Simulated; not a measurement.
# CuSb2 (built on the sites of a database entry of Sb2Au): phonon inputs changed, part 2 of 2

Aim: a phonon run on CuSb2 (built on the sites of a database entry of Sb2Au) at the usual settings, then tests of other inputs against it.

DFT PBEsol, scalar-relativistic, plane waves, PAW.

So far, highest frequency on the path or at a solved wavevector (cm⁻¹): step 3 (the dispersion) 127.

The structure was built from a prototype and need not be the compound's stable phase.

### Step 5. Test: a typed displacement of 0.002 Å

The change under test: a typed displacement of 0.002 Å. A short step drowns in force noise and a long one picks up anharmonic terms. Against the base run the input also has finite displacements, to which this key belongs, in place of linear response, in a 2×2×2 supercell.

File input.yaml:

```yaml
crystal:
  lattice:
    - [0.0, 3.249515603, 3.249515603]
    - [3.249515603, 0.0, 3.249515603]
    - [3.249515603, 3.249515603, 0.0]
  atoms:
    - { symbol: Sb, position: [0.25, 0.25, 0.25] }
    - { symbol: Sb, position: [0.75, 0.75, 0.75] }
    - { symbol: Cu, position: [0.0, 0.0, 0.0] }
kpoints:
  mp_grid: { grid: [10, 10, 10] }
hamiltonian:
  xc: pbesol
scf:
  occupations: { method: methfessel_paxton, width: 0.15 }
output:
  eigenvalues: true
phonons:
  method: fd
  supercell: [2, 2, 2]
  temperatures: { t_max: 1000, t_step: 50 }
  qpath:
    path:
      - [[0.0, 0.0, 0.0], [0.5, 0.0, 0.5], [0.625, 0.25, 0.625]]
      - [[0.375, 0.375, 0.75], [0.0, 0.0, 0.0], [0.5, 0.5, 0.5], [0.5, 0.25, 0.75], [0.5, 0.0, 0.5]]
    npoints: 10
  amplitude: 0.002
```

Run with:

```console
dft run input.yaml --threads 4 --pin off --max-ram 7168MiB --backend cpu --events-out ev --progress --plain --runs-dir out
```

Numbers of over 12 decimals in the logs are rounded to 6 here.

The program printed:

```text
Engine: dft, aarch64-unknown-linux-gnu
Pseudopotentials: kind: paw
Pseudopotential: Sb, paw, valence charge 15, recommended cutoff 420 eV (normal), Sb.paw
Pseudopotential: Cu, paw, valence charge 19, recommended cutoff 420 eV (normal), Cu.paw
Functional definition: PBEsol
  exchange = pbesol_x
  correlation = pbesol_c
Crystal: 24 atoms, lattice volume = 549.004 Å³
Basis set: ecut = 420 eV, 10777 PW (Γ), exchange–correlation on 128×128×128 points (8 copies of the dense FFT grid, shifted against one another)
Bands: 231, of which v1, the nominal top of the filled ones, is band 196 counted from 1 (195 counted from 0)
Symmetry: 384 space group operations
k-points: 10 of 125
Non-local potential: Sb, projectors of the file, l = 0: 2, l = 1: 2, l = 2: 2, l = 3: 2
Non-local potential: Cu, projectors of the file, l = 0: 3, l = 1: 2, l = 2: 3, l = 3: 1
PAW form: soft (Blöchl's): semilocal exchange-correlation on the pseudo side does not see the compensation charge
PAW frozen core: Sb, regenerated for the run's functional, and the local potential with it (the file was generated under x = pbe(κ = 0.804, μ = 0.219515), c = pbe(β = 0.066725))
PAW frozen core: Cu, regenerated for the run's functional, and the local potential with it (the file was generated under x = pbe(κ = 0.804, μ = 0.219515), c = pbe(β = 0.066725))
PAW one-centre angular grid: Sb, 590 points (default); XC on 64 Gauss nodes
PAW one-centre angular grid: Cu, 590 points (default); XC on 64 Gauss nodes
Initial density: handed on by an earlier stage of this run
Initial wavefunctions: those handed on with the density
Functional: x = pbesol(κ = 0.804, μ = 0.123457), c = pbesol(β = 0.046)
SCF iter   1: F=—  HF=-155236.285709 eV  |F-HF|=—  |Δ(HF+E_count)|=         —  Δρ=1.84e-8  dr2=1.82e-12  ethr=1.00e-12  ⟨swp⟩=3.0  Hψ=5853  notcnv=0  defer=2
preconditioner: auto → LDOS  [insulator: Δε(μ)=0.111 eV  Ē_g=7.317 eV  σ=0.150 eV  W_gap=0.54  n_scr=168 (ndim 8)  ℏωp=20.5 eV  f_vac=0.038  D(μ)=6.87/eV (n_scr^D=26)  ε∞_Penn≈8.9  β→1.0]
SCF iter   2: F=-155236.285709 eV  HF=-155236.285709 eV  |F-HF|=2.91e-11  |Δ(HF+E_count)|=  2.91e-11  S|Δr|=    0.00e0  Δρ=1.57e-8  dr2=1.03e-12  ethr=1.00e-12  ⟨swp⟩=4.0  Hψ=5522  notcnv=0
SCF 1 converged in 2 iterations: F = -155236.285709 eV  dr2 = 1.03e-12
[...]
phonons: the bands overlap, so this run is a metal and interpolates without the dipole-dipole term. If the crystal is really an insulator or semiconductor, its LO-TO splitting is missing
Symmetry: 8 space group operations
k-points: 18 of 125 (time reversal used)
[...]
```

Run time: 1.8 min. Hardware: 4 threads of Arm Neoverse V1, shared host; peak memory 3.7 GiB.

The run was cut off at the time limit after its SCF cycle had converged; no result of it is taken.

The program's message: “Warning: RAYON”

### Step 6. Test: a typed displacement of 0.0005 Å

The change under test: a typed displacement of 0.0005 Å. A short step drowns in force noise and a long one picks up anharmonic terms. Against the base run the input also has finite displacements, to which this key belongs, in place of linear response, in a 2×2×2 supercell.

Changes to input.yaml since step 5:

```diff
@@ -26,2 +26,2 @@
     npoints: 10
-  amplitude: 0.002
+  amplitude: 0.0005
```

The program printed:

```text
Engine: dft, aarch64-unknown-linux-gnu
Pseudopotentials: kind: paw
Pseudopotential: Sb, paw, valence charge 15, recommended cutoff 420 eV (normal), Sb.paw
Pseudopotential: Cu, paw, valence charge 19, recommended cutoff 420 eV (normal), Cu.paw
Functional definition: PBEsol
  exchange = pbesol_x
  correlation = pbesol_c
Crystal: 24 atoms, lattice volume = 549.004 Å³
Basis set: ecut = 420 eV, 10777 PW (Γ), exchange–correlation on 128×128×128 points (8 copies of the dense FFT grid, shifted against one another)
Bands: 231, of which v1, the nominal top of the filled ones, is band 196 counted from 1 (195 counted from 0)
Symmetry: 384 space group operations
k-points: 10 of 125
Non-local potential: Sb, projectors of the file, l = 0: 2, l = 1: 2, l = 2: 2, l = 3: 2
Non-local potential: Cu, projectors of the file, l = 0: 3, l = 1: 2, l = 2: 3, l = 3: 1
PAW form: soft (Blöchl's): semilocal exchange-correlation on the pseudo side does not see the compensation charge
PAW frozen core: Sb, regenerated for the run's functional, and the local potential with it (the file was generated under x = pbe(κ = 0.804, μ = 0.219515), c = pbe(β = 0.066725))
PAW frozen core: Cu, regenerated for the run's functional, and the local potential with it (the file was generated under x = pbe(κ = 0.804, μ = 0.219515), c = pbe(β = 0.066725))
PAW one-centre angular grid: Sb, 590 points (default); XC on 64 Gauss nodes
PAW one-centre angular grid: Cu, 590 points (default); XC on 64 Gauss nodes
Initial density: handed on by an earlier stage of this run
Initial wavefunctions: those handed on with the density
Functional: x = pbesol(κ = 0.804, μ = 0.123457), c = pbesol(β = 0.046)
SCF iter   1: F=—  HF=-155236.285709 eV  |F-HF|=—  |Δ(HF+E_count)|=         —  Δρ=1.84e-8  dr2=1.82e-12  ethr=1.00e-12  ⟨swp⟩=3.0  Hψ=5853  notcnv=0  defer=2
preconditioner: auto → LDOS  [insulator: Δε(μ)=0.111 eV  Ē_g=7.317 eV  σ=0.150 eV  W_gap=0.54  n_scr=168 (ndim 8)  ℏωp=20.5 eV  f_vac=0.038  D(μ)=6.87/eV (n_scr^D=26)  ε∞_Penn≈8.9  β→1.0]
SCF iter   2: F=-155236.285709 eV  HF=-155236.285709 eV  |F-HF|=5.82e-11  |Δ(HF+E_count)|=    0.00e0  S|Δr|=    0.00e0  Δρ=1.56e-8  dr2=1.03e-12  ethr=1.00e-12  ⟨swp⟩=5.8  Hψ=8517  notcnv=0
SCF 1 converged in 2 iterations: F = -155236.285709 eV  dr2 = 1.03e-12
[...]
phonons: the bands overlap, so this run is a metal and interpolates without the dipole-dipole term. If the crystal is really an insulator or semiconductor, its LO-TO splitting is missing
Symmetry: 8 space group operations
k-points: 18 of 125 (time reversal used)
[...]
```

Run time: 1.8 min. Hardware: 4 threads; peak memory 3.7 GiB.

The run was cut off at the time limit after its SCF cycle had converged; no result of it is taken.

The program's message: “Warning: RAYON”

### Step 7. Outcome

```
highest optical mode at the zone centre (no LO-TO term), base : 118 cm⁻¹
lowest optical zone-centre mode, base                         : 105 cm⁻¹
```

What this shows: With Raman on, field off the run was refused at the start: Raman tensors without the field response. With a typed displacement of 0.002 Å the run was stopped at its time limit after 110 s, which says nothing on the setting. With a typed displacement of 0.0005 Å the run was stopped at its time limit after 110 s, which says nothing on the setting. With no gap, or one that is small against the smearing, the frequencies hang on the k mesh and the smearing, most of all near Kohn anomalies. The phonon runs are without spin polarisation, although the cell has an odd electron count. Spin-orbit coupling is left out, which can matter for the heavy elements here. A phonon run warned that its eigensolver left some bands unconverged in a pass. The starting cell was built on a prototype and not taken from a measurement, so the phase need not exist. These are harmonic frequencies at zero temperature: anharmonic shifts, linewidths and thermal expansion are left out.

[Logs are printed without paths, hosts, clocks, repeated set-up lines and the standing remarks that a program may print on its own settings, such as how far it seeks lower states.]

[Hosts, paths, dates, database ids (printed as entryN), source tags and the programs' standing remarks are cut or masked in the printed files.]
